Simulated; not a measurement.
# VS2 (1H sheet): how robust is the cRPA U?

What does U in VS2 (1H sheet) depend on besides the window?

Main program and level: unnamed code; constrained RPA on PBE, plane waves, PAW.

### Step 1. The starting structure

The cell holds 3 atoms: 1 V and 2 S. Its edges and angles: a = 3.167 Å, b = 3.167 Å, c = 30.002 Å, α = 90.0°, β = 90.0°, γ = 120.0°. Vacuum lies along c.

The structure was relaxed with PBE. The structure was generated from a model, not taken from a measurement. The runs that relaxed it are not among those shown. The program's search for lower electronic states was switched off, so nothing shows that the state found is the lowest. The default PAW set here is soft_2. Its files were made with PBE. The Coulomb interaction is cut off across the vacuum.

### Step 2. Base: V d, bands v1 to c4, 6×6×1 mesh, medium accuracy

Constrained RPA screens the interaction with every transition except those inside the target bands, which a later many-body model would treat itself.

input.yaml

```yaml
crystal:
  lattice:
    - [-2.74232577, 1.58328252, 0.0]
    - [0.0, -3.16656505, 0.0]
    - [0.0, 0.0, 30.0017365]
  atoms:
    - { symbol: V, position: [0.0, 0.0, 0.3131624804] }
    - { symbol: S, position: [0.3333333333, 0.6666666667, 0.3625707687] }
    - { symbol: S, position: [0.3333333333, 0.6666666667, 0.2637541921] }
  periodic: [true, true, false]
kpoints:
  mp_grid: { grid: [12, 12, 1] }
hamiltonian:
  xc: pbe
scf:
  occupations: { method: gaussian, width: 0.08 }
  n_extra_bands: 19
  max_iter: 150
  lower_state_search: "off"
output:
  crpa:
    kmesh: [6, 6, 1]
    target_bands: [v1, c4]
    projections: [{ species: V, l: d, shell: 3 }]
  local_orbitals:
    kmesh: [12, 12, 1]
    orbitals: [{ species: V, l: d, shell: 3 }]
    window: { bands: [v1, c4] }
    seedname: lo
```

The run is started by

```
dft run input.yaml --threads 4 --pin off --max-ram 14745MiB --backend cpu --events-out ev --progress --plain --runs-dir out
```

Numbers of over 12 decimals in the logs are rounded to 6 here.

The program printed:

```text
scf.n_extra_bands = 19 over 13 filled bands (N_el = 25.0): the run solves 32 bands
Engine: dft, aarch64-unknown-linux-gnu
Pseudopotentials: kind: paw
Pseudopotential: V, paw, valence charge 13, recommended cutoff 420 eV (normal), V.paw
Pseudopotential: S, paw, valence charge 6, recommended cutoff 420 eV (normal), S.paw
Functional definition: PBE
  parameter kappa = 0.804
  parameter beta = 0.066725
  exchange = pbe_x(kappa = kappa, mu = beta*pi^2/3)
  correlation = pbe_c(beta = beta)
Crystal: 3 atoms, lattice volume = 260.528 Å³
Basis set: ecut = 420 eV, 4997 PW (Γ)
Bands: 32, of which v1, the nominal top of the filled ones, is band 13 counted from 1 (12 counted from 0)
Symmetry: 12 space group operations
Space group: P-6m2 (ITA 187), of the structure as read, at distance tolerance 6.4e-5 Å
k-points: 19 of 144 (time reversal used)
Non-local potential: V, projectors of the file, l = 0: 3, l = 1: 2, l = 2: 3, l = 3: 1
Non-local potential: S, projectors of the file, l = 0: 2, l = 1: 2, l = 2: 2
PAW form: soft (Blöchl's): semilocal exchange-correlation on the pseudo side does not see the compensation charge
PAW one-centre angular grid: V, 590 points (default); XC on 64 Gauss nodes
PAW one-centre angular grid: S, 110 points (default); XC on 64 Gauss nodes
Initial density: superposition of atomic densities (neutral atoms: chi_scale 0, normalization atom), corrected by the library's trained network
Initial wavefunctions: pseudopotential atomic-orbital guess
Functional: x = pbe(κ = 0.804, μ = 0.219515), c = pbe(β = 0.066725)
SCF iter   1: F=—  HF=-4719.143476 eV  |F-HF|=—  |Δ(HF+E_count)|=         —  Δρ=3.54e-3  dr2=3.65e-2  ethr=1.77e-3  ⟨swp⟩=11.6  Hψ=4906  notcnv=0  defer=121
preconditioner: auto → LDOS  [metal: Δε(μ)=0.052 eV  Ē_g=13.177 eV  σ=0.080 eV  W_gap=0.33  n_scr=16 (ndim 8)  ℏωp=9.5 eV  f_vac=0.769  D(μ)=3.04/eV (n_scr^D=12)  β→1.0]
SCF iter   2: F=—  HF=-4719.147020 eV  |F-HF|=—  |Δ(HF+E_count)|=   3.54e-3  Δρ=2.16e-3  dr2=1.02e-2  ethr=1.46e-4  ⟨swp⟩=3.4  Hψ=1184  notcnv=0  defer=284
SCF iter   3: F=—  HF=-4719.145914 eV  |F-HF|=—  |Δ(HF+E_count)|=   1.11e-3  Δρ=5.28e-4  dr2=7.24e-4  ethr=4.08e-5  ⟨swp⟩=3.6  Hψ=767  notcnv=0  defer=284
SCF iter   4: F=—  HF=-4719.145867 eV  |F-HF|=—  |Δ(HF+E_count)|=   4.75e-5  Δρ=1.08e-4  dr2=3.69e-5  ethr=2.90e-6  ⟨swp⟩=2.8  Hψ=594  notcnv=0  defer=284
SCF iter   5: F=—  HF=-4719.145888 eV  |F-HF|=—  |Δ(HF+E_count)|=   2.16e-5  Δρ=2.13e-5  dr2=5.28e-7  ethr=1.48e-7  ⟨swp⟩=2.7  Hψ=606  notcnv=0  defer=284
SCF iter   6: F=-4719.145892 eV  HF=-4719.145892 eV  |F-HF|=2.71e-8  |Δ(HF+E_count)|=   3.28e-6  Δρ=4.82e-6  dr2=8.56e-8  ethr=4.00e-10  ⟨swp⟩=20.1  Hψ=5847  notcnv=0
SCF 1 converged in 6 iterations: F = -4719.145892 eV  dr2 = 8.56e-8
[...]
NSCF: frozen V_eff on 22 k-points
NSCF: frozen V_eff on 7 k-points
[...]
cRPA screening: q 1/36
cRPA screening: q 2/36
cRPA screening: q 8/36 (q-point 3)
cRPA screening: q 14/36 (q-point 4)
cRPA screening: q 17/36 (q-point 8)
cRPA screening: q 23/36 (q-point 9)
cRPA screening: q 35/36 (q-point 15)
SCF converged after 6 iterations
Free energy (F): -4719.145892 eV
Harris-Foulkes:  -4719.145892 eV  (|F-HF|=2.71e-8)
Internal energy: -4719.136353 eV  (E = F + TS)
E sigma→0 (E₀):  -4719.141122 eV
Entropy (-TS):   -0.009539 eV (-3.180 meV/atom)
Fermi energy:    -6.030270 eV
--- Per-component energies (eV) ---
  E_band       = -590.880549
  E_kinetic    = 550.084882
  E_local      = -41731.611463  (includes V_loc(G=0)·N_el)
  E_nonlocal   = 9.839009
  E_hartree    = 20563.762980
  E_xc         = -324.930696
  E_vxc        = -340.589778  (∫ρ·V_xc dr)
  E_paw        = -2312.341063  (= ΣΔE_a)
  E_vpaw       = -206.100168  (= ΣTr[D̂ρ^β])
  E_aug_tail   = 0.000268  (compensation charges beyond the density's cutoff)
  E_ewald      = 18526.059729
  E_smearing   = -0.009539  (= −TS)
  E_closure    = -0.000000  (closes the sum)
  Σ components = -4719.145892   (vs F -4719.145892, Δ=0.00e0)
--- Band table (eV; the first three rows and the last of 19) ---
  k-point 0: bands = [... 9 lower, -7.3948, -6.9148, -6.9148, -5.4361, -3.2993, -3.2993, -3.0478, -3.0478, ... 15 higher]
  k-point 1: bands = [... 9 lower, -7.6437, -7.0528, -6.8183, -5.4845, -3.4826, -3.3138, -3.1880, -3.1783, ... 15 higher]
  k-point 2: bands = [... 9 lower, -7.6415, -7.3847, -6.8408, -5.6821, -3.7428, -3.6652, -3.4929, -2.9372, ... 15 higher]
  k-point 18: bands = [... 9 lower, -9.2494, -8.9532, -7.3941, -5.5907, -4.6283, -3.3780, -3.3493, -2.1787, ... 15 higher]
  the weakly bound empty levels are not read free of the cell's end (no_gap_told)
--- cRPA (band scheme, projected local orbitals): target bands 13..17 (1-based), 5 Wannier function(s), 6×6×1 mesh, 34 bands' worth read of 39 solved, ecut_chi 136.0 eV, v(q+G=0) probe_charge, pair densities all_electron ---
  χ-basis size per q: N_G = 855..981
  window electrons = 1.0000, filled by tetrahedron_uncorrected; constrained ε̄⁻¹(q = 0, 0) head = 0.553806; min gauge Gram eig = 0.3749
  Kanamori averages over each shell's own Wannier functions (sites counted from 0, functions from 1):
    Site 0, 3D, 5 of 5 d orbitals (Wannier functions 1, 2, 3, 4, 5; wannier90's mr 1, 2, 3, 4, 5):
      screened: U = 2.5218 eV, U' = 1.9517 eV, J = 0.2646 eV
      screened d-shell averages: U_bar = F0 = 2.0657 eV, J_bar = 0.3786 eV
      screened, to within: U = 5.4e-3 eV, U' = 5.4e-3 eV, J = 3.9e-4 eV
      screened d-shell averages, to within: U_bar = 4.7e-3 eV, J_bar = 5.7e-4 eV
      bare: V = 12.7129 eV, V' = 11.8132 eV, J = 0.3979 eV
      bare d-shell averages: V_bar = F0 = 11.9931 eV, J_bar = 0.5778 eV
  Hermiticity witness max|P − P†| over intra, direct and exchange elements: 1.78e-14 eV (screened), 5.33e-15 eV (bare)
  Reality witness max|Im| over intra, direct and exchange elements: 1.27e-9 eV (screened), 9.63e-17 eV (bare)
```

Elapsed: 1.7 min, on 4 threads of Arm Neoverse V2, shared host; peak memory 1.6 GiB; 6.6 min of CPU time.

The column dr2 measures how far the density is from self-consistency, as an energy; F and HF (Harris–Foulkes) agree once it is small.

This step gave:

```yaml
u: 2.522 eV
u_prime_inter_orbital: 1.952 eV
j: 0.2646 eV
bare_v: 12.71 eV
bare_j: 0.3979 eV
stated_bound_on_u: 0.005341 eV
u_over_bare_v: 0.1984
electrons_in_the_window: 1.0000
head_of_the_constrained_inverse_dielectric_matrix: 0.5538
least_eigenvalue_of_the_projection_s_overlap: 0.3749
target_functions: 5
bands_in_the_sums: 34
r_m_s_miss_of_the_model_bands: 0.002053 eV
width_of_the_target_bands: 4.152 eV
weight_of_the_projected_orbitals_in_the_window: 0.6435
```

On the V d shell, screening brings the on-site interaction from 12.7 eV down to U = 2.52 eV.

### Step 3. Changed: 9×9×1 mesh

input.yaml, as its differences from that of step 2:

```diff
@@ -21,9 +21,4 @@
   crpa:
-    kmesh: [6, 6, 1]
+    kmesh: [9, 9, 1]
     target_bands: [v1, c4]
     projections: [{ species: V, l: d, shell: 3 }]
-  local_orbitals:
-    kmesh: [12, 12, 1]
-    orbitals: [{ species: V, l: d, shell: 3 }]
-    window: { bands: [v1, c4] }
-    seedname: lo
```

The program printed:

```text
[...]
Crystal: 3 atoms, lattice volume = 260.528 Å³
Basis set: ecut = 420 eV, 4997 PW (Γ)
Bands: 32, of which v1, the nominal top of the filled ones, is band 13 counted from 1 (12 counted from 0)
Symmetry: 12 space group operations
[...]
k-points: 19 of 144 (time reversal used)
[...]
SCF iter   1: F=—  HF=-4719.143476 eV  |F-HF|=—  |Δ(HF+E_count)|=         —  Δρ=3.54e-3  dr2=3.65e-2  ethr=1.77e-3  ⟨swp⟩=11.6  Hψ=4906  notcnv=0  defer=121
[...]
SCF iter   6: F=-4719.145892 eV  HF=-4719.145892 eV  |F-HF|=2.71e-8  |Δ(HF+E_count)|=   3.28e-6  Δρ=4.82e-6  dr2=8.56e-8  ethr=4.00e-10  ⟨swp⟩=20.1  Hψ=5847  notcnv=0
SCF 1 converged in 6 iterations: F = -4719.145892 eV  dr2 = 8.56e-8
[...]
NSCF: frozen V_eff on 12 k-points
[...]
cRPA screening: q 1/81
cRPA screening: q 2/81
cRPA screening: q 8/81 (q-point 3)
cRPA screening: q 14/81 (q-point 4)
[...]
--- Band table (eV; the first three rows and the last of 19) ---
  k-point 0: bands = [... 9 lower, -7.3948, -6.9148, -6.9148, -5.4361, -3.2993, -3.2993, -3.0478, -3.0478, ... 15 higher]
  k-point 1: bands = [... 9 lower, -7.6437, -7.0528, -6.8183, -5.4845, -3.4826, -3.3138, -3.1880, -3.1783, ... 15 higher]
  k-point 2: bands = [... 9 lower, -7.6415, -7.3847, -6.8408, -5.6821, -3.7428, -3.6652, -3.4929, -2.9372, ... 15 higher]
  k-point 18: bands = [... 9 lower, -9.2494, -8.9532, -7.3941, -5.5907, -4.6283, -3.3780, -3.3493, -2.1787, ... 15 higher]
  the weakly bound empty levels are not read free of the cell's end (no_gap_told)
[...]
χ-basis size per q: N_G = 855..981
[...]
screened: U = 2.5240 eV, U' = 1.9552 eV, J = 0.2641 eV
      screened d-shell averages: U_bar = F0 = 2.0690 eV, J_bar = 0.3779 eV
      screened, to within: U = 5.6e-3 eV, U' = 5.6e-3 eV, J = 4.0e-4 eV
      screened d-shell averages, to within: U_bar = 4.9e-3 eV, J_bar = 5.8e-4 eV
      bare: V = 12.6705 eV, V' = 11.7731 eV, J = 0.3971 eV
      bare d-shell averages: V_bar = F0 = 11.9526 eV, J_bar = 0.5766 eV
[...]
[key lines of the parts left out:]
SCF converged after 6 iterations
Free energy (F): -4719.145892 eV
Fermi energy:    -6.030270 eV
```

The job ended after 5.2 min (4 threads; peak memory 1.8 GiB; 20 min of CPU time).

This step gave:

```yaml
u: 2.524 eV
u_prime_inter_orbital: 1.955 eV
j: 0.2641 eV
bare_v: 12.67 eV
bare_j: 0.3971 eV
stated_bound_on_u: 0.005546 eV
u_over_bare_v: 0.1992
electrons_in_the_window: 1.0000
head_of_the_constrained_inverse_dielectric_matrix: 0.5717
least_eigenvalue_of_the_projection_s_overlap: 0.3749
target_functions: 5
bands_in_the_sums: 34
width_of_the_target_bands: 4.152 eV
weight_of_the_projected_orbitals_in_the_window: 0.6435
```

On the V d shell, screening brings the on-site interaction from 12.7 eV down to U = 2.52 eV.

### Step 4. Changed: 3×3×1 mesh

input.yaml, as its differences from that of step 3:

```diff
@@ -21,3 +21,3 @@
   crpa:
-    kmesh: [9, 9, 1]
+    kmesh: [3, 3, 1]
     target_bands: [v1, c4]
```

The program printed:

```text
[...]
Crystal: 3 atoms, lattice volume = 260.528 Å³
Basis set: ecut = 420 eV, 4997 PW (Γ)
Bands: 32, of which v1, the nominal top of the filled ones, is band 13 counted from 1 (12 counted from 0)
Symmetry: 12 space group operations
[...]
k-points: 19 of 144 (time reversal used)
[...]
χ-basis size per q: N_G = 855..981
[...]
screened: U = 2.3387 eV, U' = 1.7771 eV, J = 0.2575 eV
      screened d-shell averages: U_bar = F0 = 1.8894 eV, J_bar = 0.3698 eV
      screened, to within: U = 4.9e-3 eV, U' = 4.9e-3 eV, J = 4.4e-4 eV
      screened d-shell averages, to within: U_bar = 4.1e-3 eV, J_bar = 6.5e-4 eV
      bare: V = 12.7911 eV, V' = 11.8827 eV, J = 0.3938 eV
      bare d-shell averages: V_bar = F0 = 12.0644 eV, J_bar = 0.5755 eV
[...]
[key lines of the parts left out:]
SCF converged after 6 iterations
Free energy (F): -4719.145892 eV
Fermi energy:    -6.030270 eV
```

Wall time 24 s (4 threads); peak memory 1.5 GiB.

Numbers from this step:

- U: 2.339 eV
- U prime (inter-orbital): 1.777 eV
- J: 0.2575 eV
- bare V: 12.79 eV
- bare J: 0.3938 eV
- stated bound on U: 0.004862 eV
- U over bare V: 0.1828
- electrons in the window: 1.0000
- head of the constrained inverse dielectric matrix: 0.4843
- least eigenvalue of the projection's overlap: 0.3749
- target functions: 5
- bands in the sums: 34
- width of the target bands: 4.152 eV
- weight of the projected orbitals in the window: 0.6435

On the V d shell, screening brings the on-site interaction from 12.8 eV down to U = 2.34 eV.

### Step 5. Changed: sums over states on smooth products

input.yaml, as its differences from that of step 4:

```diff
@@ -21,4 +21,8 @@
   crpa:
-    kmesh: [3, 3, 1]
+    kmesh: [6, 6, 1]
     target_bands: [v1, c4]
     projections: [{ species: V, l: d, shell: 3 }]
+    accuracy: sum_over_states
+    pair_densities: pseudo
+    n_empty_bands: 26
+    ecut_chi: 136
```

The program printed:

```text
[...]
Crystal: 3 atoms, lattice volume = 260.528 Å³
Basis set: ecut = 420 eV, 4997 PW (Γ)
Bands: 32, of which v1, the nominal top of the filled ones, is band 13 counted from 1 (12 counted from 0)
Symmetry: 12 space group operations
[...]
k-points: 19 of 144 (time reversal used)
[...]
χ-basis size per q: N_G = 855..981
[...]
U and J over all bands: no bound (output.crpa.accuracy: sum_over_states); those below are of the sums over the bands read on the sphere of ecut_chi alone
[...]
screened: U = 2.6978 eV, U' = 1.9890 eV, J = 0.3375 eV
      screened d-shell averages: U_bar = F0 = 2.1308 eV, J_bar = 0.4792 eV
      bare: V = 12.7129 eV, V' = 11.8132 eV, J = 0.3979 eV
      bare d-shell averages: V_bar = F0 = 11.9931 eV, J_bar = 0.5778 eV
[...]
[key lines of the parts left out:]
SCF converged after 6 iterations
Free energy (F): -4719.145892 eV
Fermi energy:    -6.030270 eV
```

The job ended after 10 s (4 threads; peak memory 0.6 GiB).

This variant gives U = 2.70 eV against 2.52 eV. It is a finite sum over empty states with no bound on its error and stays out of the table below.

### Step 6. Changed: smooth pair densities

input.yaml, as its differences from that of step 5:

```diff
@@ -24,5 +24,2 @@
     projections: [{ species: V, l: d, shell: 3 }]
-    accuracy: sum_over_states
     pair_densities: pseudo
-    n_empty_bands: 26
-    ecut_chi: 136
```

The program printed:

```text
[...]
Crystal: 3 atoms, lattice volume = 260.528 Å³
Basis set: ecut = 420 eV, 4997 PW (Γ)
Bands: 32, of which v1, the nominal top of the filled ones, is band 13 counted from 1 (12 counted from 0)
Symmetry: 12 space group operations
[...]
k-points: 19 of 144 (time reversal used)
[...]
screened, to within: U = 7.4e-3 eV, U' = 7.3e-3 eV, J = 2.2e-4 eV
      screened d-shell averages, to within: U_bar = 7.0e-3 eV, J_bar = 3.2e-4 eV
      screened, sum over states alone: U = 2.7109 eV, U' = 2.0004 eV, J = 0.3383 eV
      screened d-shell averages, sum over states alone: U_bar = F0 = 2.1425 eV, J_bar = 0.4804 eV
      bare: V = 12.7129 eV, V' = 11.8132 eV, J = 0.3979 eV
      bare d-shell averages: V_bar = F0 = 11.9931 eV, J_bar = 0.5778 eV
[...]
[key lines of the parts left out:]
SCF converged after 6 iterations
Free energy (F): -4719.145892 eV
Fermi energy:    -6.030270 eV
```

Run time: 90 s. Hardware: 4 threads; peak memory 1.6 GiB; 5.8 min of CPU time.

This step gave:

| Quantity | Value |
| --- | --- |
| U | 2.536 eV |
| U prime (inter-orbital) | 1.949 eV |
| J | 0.2719 eV |
| bare V | 12.71 eV |
| bare J | 0.3979 eV |
| stated bound on U | 0.007310 eV |
| U over bare V | 0.1995 |
| electrons in the window | 1.0000 |
| head of the constrained inverse dielectric matrix | 0.5540 |
| least eigenvalue of the projection's overlap | 0.3749 |
| target functions | 5 |
| bands in the sums | 34 |
| width of the target bands | 4.152 eV |
| weight of the projected orbitals in the window | 0.6435 |

On the V d shell, screening brings the on-site interaction from 12.7 eV down to U = 2.54 eV.

(Continued in part 2 of 2.)

[Paths, hosts, dates, memory and timing lines, banners, echoed tables and standing remarks are left out of the program output.]

[Logs are printed without paths, hosts, clocks, repeated set-up lines and the standing remarks that a program may print on its own settings, such as how far it seeks lower states.]

[Runs of the session that timed out or met a known fault of the program may be left out.]

[Hosts, paths, dates, database ids (printed as entryN), source tags and the programs' standing remarks are cut or masked in the printed files.]
